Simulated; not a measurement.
```xyz
2
Lattice="3.184 0.000 0.000 0.000 3.184 0.000 0.000 0.000 3.184" Properties=species:S:1:pos:R:3 pbc="T T T" subject="Lattice dynamics of SiGe (model cell, started as CsCl type)" method="DFT LDA, scalar-relativistic, plane waves, PAW" program="unnamed code" settings_of_one_run="cutoff 420 eV, 12×12×12 k-mesh, 4×4×4 q-mesh, Methfessel-Paxton occupations, smearing width 0.15 eV" cost="5 runs, 2.8 min in all on 4 threads of Arm Neoverse V2, shared host (the runs of this entry)" notes="The structure was built from a prototype and need not be the compound’s stable phase. The program’s warnings: vibrations at or below zero. With no gap, or one that is small against the smearing, the frequencies hang on the k mesh and the smearing, most of all near Kohn anomalies. The starting cell was built on a prototype and not taken from a measurement, so the phase need not exist. These are harmonic frequencies at zero temperature: anharmonic shifts, linewidths and thermal expansion are left out." space_group_after_relaxation_within_0p01_a="Pm-3m" volume_per_atom="16.1 Å³" electronic_character="no gap on this mesh" highest_optical_mode_at_the_zone_centre_no_lo_to_term="175 cm⁻¹" lowest_optical_zone_centre_mode="175 cm⁻¹" lowest_mode_on_the_q_mesh_acoustic_modes_at_gamma_apart="-91.5 cm⁻¹" highest_frequency_on_the_path_or_at_a_solved_wavevector="195 cm⁻¹" imaginary_modes_on_the_4x4x4_q_mesh="yes"
Ge    0.000    0.000    0.000
Si    1.592    1.592    1.592
```

[Logs are printed without paths, hosts, clocks, repeated set-up lines and the standing remarks that a program may print on its own settings, such as how far it seeks lower states.]

[Hosts, paths, dates, database ids (printed as entryN), source tags and the programs' standing remarks are cut or masked in the printed files.]
